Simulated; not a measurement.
## ScPdO2 in the infinite layer structure: how far a computed U hangs on its recipe

Linear response gives U from how a shell's filling answers a small shift of its potential. The runs below do this for ScPdO2 in the infinite layer structure.

Program: an electronic-structure code. Level of theory: functionals named at each step; plane waves, U on orthogonalised atomic orbitals unless named otherwise, collinear spin, no spin–orbit coupling. Results are calculated unless marked as measured.

### Step 1. Set-up

The structure is tetragonal, space group P4/mmm (No. 123). Conventional cell: a = 3.997 Å, b = 3.997 Å, c = 2.859 Å, α = 90.00°, β = 90.00°, γ = 90.00°. Nearest to Sc lie 8 O at 2.46 Å. Pd has 4 O at 2.00 Å nearest. O has 2 Pd at 2.00 Å and 4 Sc at 2.46 Å nearest. infinite layer prototype, lattice guessed from radii. Farther neighbours and most contacts between anions are not listed.

This cell was built for the study (infinite layer prototype, lattice guessed from radii), not taken from an experiment; the compound need not form in this structure.

The cell was relaxed beforehand under PBEsol with U = 2.4 eV on Pd d, ortho-atomic projectors, from parallel moments.

### Step 2. The magnetic state

The response depends on the magnetic state, so a state is chosen first, with a typed U.

3 starts were run under PBE with U = 2.04 eV on Pd d, ortho-atomic projectors; the lowest per atom is taken, and its run is shown. Energies are taken at zero occupation width. All starts end non-magnetic.

The input, input.yaml:

```yaml
crystal:
  lattice:
    - [3.996942456, 0.0, 0.0]
    - [0.0, 3.996942456, 0.0]
    - [0.0, 0.0, 2.858654983]
  atoms:
    - { symbol: Sc, position: [0.5, 0.5, 0.5] }
    - { symbol: Pd, position: [0.0, 0.0, 0.0], spin: 1.0 }
    - { symbol: O, position: [0.5, 0.0, 0.0] }
    - { symbol: O, position: [0.0, 0.5, 0.0] }
magnetization:
  spin_polarized: true
kpoints:
  mp_grid: { grid: [7, 7, 9] }
hamiltonian:
  xc: pbe
  hubbard:
    sites: [{ species: Pd, l: d, u_eff: 2.04 }]
    projectors: ortho-atomic
scf:
  occupations: { method: fermi_dirac, width: 0.05 }
output:
  eigenvalues: true
```

The run is started by

```console
$ dft run input.yaml --threads 4 --pin off --max-ram 8192MiB --backend cpu --events-out ev --progress --plain --runs-dir out
```

Numbers of over 12 decimals in the logs are rounded to 6 here.

Log:

```text
Engine: dft, aarch64-unknown-linux-gnu
Pseudopotentials: kind: paw
Pseudopotential: Sc, paw, valence charge 11, recommended cutoff 420 eV (normal), Sc.paw
Pseudopotential: Pd, paw, valence charge 18, recommended cutoff 420 eV (normal), Pd.paw
Pseudopotential: O, paw, valence charge 6, recommended cutoff 420 eV (normal), O.paw
Functional definition: PBE
  parameter kappa = 0.804
  parameter beta = 0.066725
  exchange = pbe_x(kappa = kappa, mu = beta*pi^2/3)
  correlation = pbe_c(beta = beta)
Crystal: 4 atoms, lattice volume = 45.669 Å³
Basis set: ecut = 420 eV, 905 PW (Γ)
Bands: 26, of which v1, the nominal top of the filled ones, is band 21 counted from 1 (20 counted from 0)
Symmetry: 16 space group operations
Space group: P4/mmm (ITA 123), of the structure as read, at distance tolerance 3.6e-5 Å
Magnetic group: BNS 123.339 (UNI 999), of the structure as read, at distance tolerance 3.6e-5 Å
k-points: 50 of 441
Non-local potential: Sc, projectors of the file, l = 0: 3, l = 1: 2, l = 2: 3, l = 3: 1
Non-local potential: Pd, projectors of the file, l = 0: 2, l = 1: 2, l = 2: 2, l = 3: 1
Non-local potential: O, projectors of the file, l = 0: 2, l = 1: 2, l = 2: 1
PAW form: soft (Blöchl's): semilocal exchange-correlation on the pseudo side does not see the compensation charge
PAW one-centre angular grid: Sc, 590 points (default); XC on 64 Gauss nodes
PAW one-centre angular grid: Pd, 590 points (default); XC on 64 Gauss nodes
PAW one-centre angular grid: O, 110 points (default); XC on 64 Gauss nodes
[...]
Absolute magnetization: 0.0000 μB (∫|ρ↑−ρ↓|, with the PAW one-centre terms)
Spin contamination: 0.0000 ħ² per cell (⟨S²⟩ above its minimum at these occupations)
Per-site moments (μB) at R_I (Å): [(-1.4507099735755316e-6, 1.013514), (1.7053672602740784e-7, 0.824369), (-2.467446655980783e-7, 0.824369), (-2.467446658423456e-7, 0.824369)]
Free energy (F): -10243.819887 eV
Harris-Foulkes:  -10243.819887 eV  (|F-HF|=1.27e-11)
Internal energy: -10243.812301 eV  (E = F + TS)
E sigma→0 (E₀):  -10243.816094 eV
Entropy (-TS):   -0.007586 eV (-1.896 meV/atom)
Fermi energy:    15.287949 eV
--- Per-component energies (eV) ---
  E_band       = -300.027559
  E_kinetic    = 1128.218762
  E_local      = -3376.128095  (includes V_loc(G=0)·N_el)
  E_nonlocal   = 396.432110
  E_hartree    = 1303.392465
  E_xc         = -422.207076
  E_vxc        = -531.430439  (∫ρ·V_xc dr)
  E_hubbard    = 0.749295  (on-site DFT+U / exact-exchange correction)
  E_vhub       = -7.620042  (the Hubbard potential's part of the band-sum identity)
  E_paw        = -5021.665995  (= ΣΔE_a)
  E_vpaw       = -516.289612  (= ΣTr[D̂ρ^β])
  E_aug_tail   = 0.005037  (compensation charges beyond the density's cutoff)
  E_ewald      = -4252.608805
  E_smearing   = -0.007586  (= −TS)
  E_closure    = 0.000000  (closes the sum)
  Σ components = -10243.819887   (vs F -10243.819887, Δ=0.00e0)
--- Band table (eV; the first three rows and the last of 100) ---
  k-point 0 ↑: bands = [... 17 lower, 12.0229, 12.0229, 12.2935, 13.5196, 14.1477, 16.9335, 16.9363, 16.9387, ... 1 higher]
  k-point 1 ↑: bands = [... 17 lower, 11.8478, 11.8722, 11.8722, 13.5432, 14.5572, 16.9182, 17.2392, 17.2440, ... 1 higher]
  k-point 2 ↑: bands = [... 17 lower, 11.5497, 11.5497, 11.9821, 13.5823, 15.6637, 16.8612, 17.8179, 17.9558, ... 1 higher]
  k-point 49 ↓: bands = [... 17 lower, 13.2712, 13.7393, 14.4308, 15.7245, 16.3284, 16.3994, 17.1582, 17.7669, ... 1 higher]
Occupation matrices written to <dir>
[key lines of the parts left out:]
SCF converged after 17 iterations
Magnetization: -0.0000 μB (20.5000 up, 20.5000 down)
```

Wall time 4.2 s (4 threads of Arm Neoverse V1, shared host); peak memory 0.43 GiB; 16 s of CPU time.

| start | atoms | final state | energy (meV an atom) |
| --- | --- | --- | --- |
| parallel + | 4 | non-magnetic | 0.0 |
| compensated q=(0,0,1/2) +− | 8 | non-magnetic | 1.0 |
| compensated q=(1/2,1/2,1/2) +− | 8 | non-magnetic | 5.3 |

No atom keeps a moment above 0.05 μB.

Spin density of the compensated q=(0,0,1/2) +− start:

### Step 3. PBE

A run without U, to see what the plain functional makes of this start.

The input, input.yaml:

```yaml
crystal:
  lattice:
    - [3.996942456, 0.0, 0.0]
    - [0.0, 3.996942456, 0.0]
    - [0.0, 0.0, 2.858654983]
  atoms:
    - { symbol: Sc, position: [0.5, 0.5, 0.5] }
    - { symbol: Pd, position: [0.0, 0.0, 0.0] }
    - { symbol: O, position: [0.5, 0.0, 0.0] }
    - { symbol: O, position: [0.0, 0.5, 0.0] }
kpoints:
  mp_grid: { grid: [7, 7, 10] }
hamiltonian:
  xc: pbe
scf:
  occupations: { method: fermi_dirac, width: 0.05 }
output:
  eigenvalues: true
magnetization:
  spin_polarized: false
```

Log:

```text
[...]
Crystal: 4 atoms, lattice volume = 45.669 Å³
Basis set: ecut = 420 eV, 905 PW (Γ)
Bands: 25, of which v1, the nominal top of the filled ones, is band 21 counted from 1 (20 counted from 0)
Symmetry: 16 space group operations
[...]
k-points: 60 of 490
[...]
SCF iter   1: F=—  HF=-10244.606474 eV  |F-HF|=—  |Δ(HF+E_count)|=         —  Δρ=1.43e-2  dr2=1.24e-1  ethr=1.77e-3  ⟨swp⟩=5.1  Hψ=5375  notcnv=0
[...]
SCF iter   7: F=-10244.591068 eV  HF=-10244.591068 eV  |F-HF|=2.81e-9  |Δ(HF+E_count)|=   4.31e-8  Δρ=6.71e-6  dr2=1.97e-8  ethr=2.44e-10  ⟨swp⟩=2.2  Hψ=3033  notcnv=0
[...]
SCF 1 converged in 7 iterations: F = -10244.591068 eV  dr2 = 1.97e-8
[...]
SCF converged after 7 iterations
Free energy (F): -10244.591068 eV
[...]
Internal energy: -10244.583492 eV  (E = F + TS)
E sigma→0 (E₀):  -10244.587280 eV
Entropy (-TS):   -0.007575 eV (-1.894 meV/atom)
Fermi energy:    15.404655 eV
[...]
--- Band table (eV; the first three rows and the last of 60) ---
  k-point 0: bands = [... 17 lower, 12.3218, 12.7727, 12.7727, 13.5203, 14.2408, 16.9756, 17.0424, 17.0882]
  k-point 1: bands = [... 17 lower, 11.9555, 12.6355, 12.6355, 13.5400, 14.5724, 17.0677, 17.2216, 17.2931]
  k-point 2: bands = [... 17 lower, 12.2511, 12.2899, 12.2899, 13.5748, 15.4885, 17.0095, 17.8081, 17.8081]
  k-point 59: bands = [... 17 lower, 13.6568, 14.2172, 15.1841, 15.5357, 16.3766, 16.4635, 17.2142, 17.9160]
```

The job ended after 1.2 s (4 threads; peak memory 0.37 GiB; 4.2 s of CPU time).

Read from the output:

```yaml
magnetization: 0 μB
final_state: non-magnetic
```

Spin is switched off in this run, so a non-magnetic state is imposed, not found.

### Step 4. PBE, one cell

The cheapest recipe shifts the site in the one cell.

Edit input.yaml of step 3 so:

```diff
@@ -11,5 +11,8 @@
 kpoints:
-  mp_grid: { grid: [7, 7, 10] }
+  mp_grid: { grid: [5, 5, 6] }
 hamiltonian:
   xc: pbe
+  hubbard:
+    sites: [{ species: Pd, l: d, u_eff: linear-response }]
+    projectors: ortho-atomic
 scf:
```

Log:

```text
[...]
davidson cushion auto → off  (block headroom 4 ≥ Hubbard manifold empty extent 0; pin scf.eigensolver.cushion to override)
LR-U cycle 1: input U_eff = [0.000] eV
Crystal: 4 atoms, lattice volume = 45.669 Å³
Basis set: ecut = 420 eV, 905 PW (Γ)
Bands: 25, of which v1, the nominal top of the filled ones, is band 21 counted from 1 (20 counted from 0)
Symmetry: 16 space group operations
[...]
k-points: 24 of 150
[...]
SCF iter   1: F=—  HF=-10252.368508 eV  |F-HF|=—  |Δ(HF+E_count)|=         —  Δρ=4.65e-1  dr2=2.05e2  ethr=1.00e-1  ⟨swp⟩=3.2  Hψ=1586  notcnv=0
[...]
SCF iter  18: F=-10244.566339 eV  HF=-10244.566339 eV  |F-HF|=3.64e-12  |Δ(HF+E_count)|=    0.00e0  Δρ=7.83e-8  dr2=3.00e-12  ethr=1.00e-12  ⟨swp⟩=2.0  Hψ=1107  notcnv=0
SCF 1 converged in 18 iterations: F = -10244.566339 eV  dr2 = 3.00e-12
[...]
SCF 2 converged in 8 iterations: F = -10244.455303 eV  dr2 = 4.13e-12
LR-U cycle 1: largest |computed − input| of the U and V asked for = 5.6720 eV
LR-U result after 1 cycle(s), on one cell, whose images are shifted too, at d_alpha = 0.0125 eV:
  orbit [1]: n₀ = 8.8836, χ₀ = -0.2938 eV⁻¹, χ = -0.1102 eV⁻¹, U = 5.672 eV (written back: yes)
Signs of the perturbation — each orbit's converged response is one sign's alone; on orbit [1], the minus sign is not solved: the plus sign's trace and free energy read its response alike
[...]
SCF 3 converged in 11 iterations: F = -10242.548225 eV  dr2 = 5.68e-9
SCF converged after 11 iterations
Free energy (F): -10242.548225 eV
[...]
Internal energy: -10242.538527 eV  (E = F + TS)
E sigma→0 (E₀):  -10242.543376 eV
Entropy (-TS):   -0.009698 eV (-2.425 meV/atom)
Fermi energy:    15.226712 eV
[...]
--- Band table (eV; the first three rows and the last of 24) ---
  k-point 0: bands = [... 17 lower, 11.2312, 11.7182, 12.2477, 13.5136, 13.9936, 16.7236, 16.7913, 16.8502]
  k-point 1: bands = [... 17 lower, 11.2250, 11.2250, 11.3548, 13.5571, 14.8902, 16.6952, 17.3807, 17.5251]
  k-point 2: bands = [... 17 lower, 11.2014, 11.2014, 11.7802, 13.6127, 16.6271, 16.9930, 18.1455, 18.1455]
  k-point 23: bands = [... 17 lower, 12.4892, 12.8933, 14.2329, 15.2348, 16.2235, 16.3908, 17.0183, 17.7475]
Occupation matrices written to <dir>
```

It took 2.3 s on 4 threads; peak memory 0.33 GiB.

The response of each shell:

| site | electrons | χ₀ (1/eV) | χ (1/eV) | U (eV) |
| --- | --- | --- | --- | --- |
| Pd2 | 8.884 | -0.2938 | -0.1102 | 5.67 |

For Pd2 the on-site elements alone give 1/χ₀ − 1/χ = 5.67 eV, the inverses of the full matrices 5.67 eV, and the program reports 5.67 eV. The state, moments and gap printed next belong to the closing SCF at this U.

Numbers from this step:

```yaml
magnetization: 0 μB
final_state: non-magnetic
```

U on Pd is 5.67 eV. All images of the site are shifted together here, so the value is not converged.

Spin is switched off in this run, so a non-magnetic state is imposed, not found.

### Step 5. PBE, q-mesh 2×2×2

A mesh of wavevectors stands for a supercell in which the shifted site is farther from its images.

Edit input.yaml of step 4 so:

```diff
@@ -11,3 +11,3 @@
 kpoints:
-  mp_grid: { grid: [5, 5, 6] }
+  mp_grid: { grid: [6, 6, 6] }
 hamiltonian:
@@ -17,2 +17,3 @@
     projectors: ortho-atomic
+    lr: { qmesh: [2, 2, 2] }
 scf:
```

Log:

```text
[...]
LR-U cycle 1: input U_eff = [0.000] eV
Crystal: 4 atoms, lattice volume = 45.669 Å³
Basis set: ecut = 420 eV, 905 PW (Γ)
Bands: 25, of which v1, the nominal top of the filled ones, is band 21 counted from 1 (20 counted from 0)
Symmetry: 16 space group operations
[...]
k-points: 40 of 216
[...]
SCF iter   1: F=—  HF=-10252.389351 eV  |F-HF|=—  |Δ(HF+E_count)|=         —  Δρ=4.66e-1  dr2=2.06e2  ethr=1.00e-1  ⟨swp⟩=3.3  Hψ=2642  notcnv=0
[...]
SCF iter  15: F=-10244.554306 eV  HF=-10244.554306 eV  |F-HF|=1.82e-12  |Δ(HF+E_count)|=  7.28e-12  Δρ=9.64e-8  dr2=3.82e-12  ethr=1.00e-12  ⟨swp⟩=2.1  Hψ=1845  notcnv=0
SCF 1 converged in 15 iterations: F = -10244.554306 eV  dr2 = 3.82e-12
[...]
LR-U reference ψ shed before the perturbed-orbit SCFs — 0.01 GiB of wavefunction and exchange-operator storage released
NSCF: frozen V_eff on 40 k-points
[...]
DFPT response loops at q = (0, -0.5, 0) (fractional): preconditioner auto → Kerker (q_TF=auto, 2.680 Å⁻¹) (partly filled bands, converged f_vac=0.000); β = 1.00, the filter's whole step (`scf.mixing.beta` (0.50) is not read by the response loops under this deck's `scf.mixing.preconditioner`; to damp them name `kerker` or `kerker_dos`, under which they read `scf.mixing.beta`, and type it under 1.00, their step now; both keys bind the ground state too); Broyden in place of MSR1
[...]
LR-U cycle 1: largest |computed − input| of the U and V asked for = 5.7747 eV
LR-U result after 1 cycle(s), on the 2×2×2 q mesh at shift [0, 0, 0]:
[...]
q = [0.0000, 0.0000, 0.0000], weight 0.1250: sites [1] shifted on 40 pairs of k-points with 33 bands, 7 passes, the loops' stops and last bands leave some 3.0e-5 eV⁻¹ in χ
[...]
SCF 2 converged in 11 iterations: F = -10242.490277 eV  dr2 = 3.51e-10
SCF converged after 11 iterations
Free energy (F): -10242.490277 eV
[...]
Internal energy: -10242.474994 eV  (E = F + TS)
E sigma→0 (E₀):  -10242.482635 eV
Entropy (-TS):   -0.015283 eV (-3.821 meV/atom)
Fermi energy:    15.245338 eV
[...]
--- Band table (eV; the first three rows and the last of 40) ---
  k-point 0: bands = [... 17 lower, 11.2435, 11.7263, 12.2562, 13.5067, 14.0099, 16.7250, 16.7935, 16.8494]
  k-point 1: bands = [... 17 lower, 11.2349, 11.2349, 11.3618, 13.5502, 14.9069, 16.6971, 17.3840, 17.5257]
  k-point 2: bands = [... 17 lower, 11.2128, 11.2128, 11.7376, 13.6058, 16.6302, 17.0091, 18.1503, 18.1598]
  k-point 39: bands = [... 17 lower, 12.7162, 13.0617, 14.2899, 14.7662, 16.0606, 16.0606, 16.8600, 17.6405]
Occupation matrices written to <dir>
```

Elapsed: 25 s, on 4 threads; peak memory 0.46 GiB.

Site by site:

| site | electrons | χ₀ (1/eV) | χ (1/eV) | U (eV) |
| --- | --- | --- | --- | --- |
| Pd2 | 8.892 | -0.4663 | -0.1265 | 5.77 |

For Pd2 the on-site elements alone give 1/χ₀ − 1/χ = 5.76 eV, the inverses of the full matrices 5.76 eV, and the program reports 5.77 eV. The state, moments and gap printed next belong to the closing SCF at this U.

Numbers from this step:

- magnetization: 0 μB
- final state: non-magnetic

U on Pd is 5.77 eV here against 5.67 eV (+2 %) in the run that differs in the way the response is sampled and in its k-mesh (PBE, one cell), at 12 times its CPU time. Only one of the two values carries the program's interpolation, which is part of the difference.

Spin is switched off in this run, so a non-magnetic state is imposed, not found.

### Step 6. PBE, q-mesh 2×2×2

This input is changed on purpose, to see how the response run answers a poor choice.

Edit input.yaml of step 5 so:

```diff
@@ -11,3 +11,3 @@
 kpoints:
-  mp_grid: { grid: [6, 6, 6] }
+  mp_grid: { grid: [8, 8, 10] }
 hamiltonian:
@@ -18,4 +18,6 @@
     lr: { qmesh: [2, 2, 2] }
+    lr_supercell: 2
 scf:
   occupations: { method: fermi_dirac, width: 0.05 }
+  max_iter: 100
 output:
```

Log:

```text
Error: hamiltonian.hubbard.lr.qmesh with hamiltonian.hubbard.lr_supercell — the two are ways to one end, a shift with its images far off; keep one of them
```

Run time: 0.03 s. Hardware: 4 threads; peak memory 0.031 GiB.

The input was rejected at the start.

The program's message: “Error: hamiltonian.hubbard.lr.qmesh with hamiltonian.hubbard.lr_supercell — the two are ways to one end, a shift with its images far off; keep one of them”

The fault put into the input: a supercell beside a q mesh.

### Step 7. PBE, shifted q-mesh 2×2×2

A mesh of wavevectors stands for a supercell in which the shifted site is farther from its images; shifted off q = 0, it leaves out the wavevector at which all images move together.

input.yaml, the sections that differ from step 6:

```yaml
kpoints:
  mp_grid: { grid: [8, 8, 8] }
hamiltonian:
  xc: pbe
  hubbard:
    sites: [{ species: Pd, l: d, u_eff: linear-response }]
    projectors: ortho-atomic
    lr: { qmesh: [2, 2, 2], qmesh_shift: [0.5, 0.5, 0.5] }
scf:
  occupations: { method: fermi_dirac, width: 0.05 }
# crystal, output, magnetization: as in step 6
```

Log:

```text
[...]
LR-U cycle 1: input U_eff = [0.000] eV
Crystal: 4 atoms, lattice volume = 45.669 Å³
Basis set: ecut = 420 eV, 905 PW (Γ)
Bands: 25, of which v1, the nominal top of the filled ones, is band 21 counted from 1 (20 counted from 0)
Symmetry: 16 space group operations
[...]
k-points: 75 of 512
[...]
--- Band table (eV; the first three rows and the last of 75) ---
  k-point 0: bands = [... 17 lower, 11.2401, 11.7275, 12.2574, 13.4626, 14.0885, 16.7889, 16.8432, 16.8595]
  k-point 1: bands = [... 17 lower, 11.2359, 11.3587, 11.7071, 13.4908, 14.6085, 16.7734, 17.2310, 17.2515]
  k-point 2: bands = [... 17 lower, 11.2162, 11.2162, 11.2590, 13.5343, 15.9671, 16.7310, 17.8781, 18.0097]
  k-point 74: bands = [... 17 lower, 12.7233, 13.0699, 14.2946, 14.7904, 16.1389, 16.1389, 16.9341, 17.7165]
Occupation matrices written to <dir>
[key lines of the parts left out:]
SCF converged after 11 iterations
Free energy (F): -10242.602401 eV
Fermi energy:    15.246500 eV
```

Run time: 26 s. Hardware: 4 threads; peak memory 0.81 GiB; 1.7 min of CPU time.

The response of each shell:

| site | electrons | χ₀ (1/eV) | χ (1/eV) | U (eV) |
| --- | --- | --- | --- | --- |
| Pd2 | 8.884 | -0.4341 | -0.1282 | 5.50 |

For Pd2 the on-site elements alone give 1/χ₀ − 1/χ = 5.50 eV, the inverses of the full matrices 5.50 eV, and the program reports 5.50 eV. The state, moments and gap printed next belong to the closing SCF at this U.

Read from the output:

| Quantity | Value |
| --- | --- |
| magnetization | 0 μB |
| final state | non-magnetic |

U on Pd is 5.50 eV here against 5.77 eV (-5 %) in the run that differs in the way the response is sampled and in its k-mesh (PBE, q-mesh 2×2×2), at 1.1 times its CPU time. Only one of the two values carries the program's interpolation, which is part of the difference.

Spin is switched off in this run, so a non-magnetic state is imposed, not found.

[end of part 1 of 3]

[Logs and program files are shortened in this print: banners, set-up blocks, solver, clock and traceback lines can be left out without a mark of their own.]

[Logs are printed without paths, hosts, clocks, repeated set-up lines and the standing remarks that a program may print on its own settings, such as how far it seeks lower states.]

[Hosts, paths, dates, database ids (printed as entryN), source tags and the programs' standing remarks are cut or masked in the printed files.]

[Where a cell is said to come from a database of computed structures, the database is the Materials Project.]
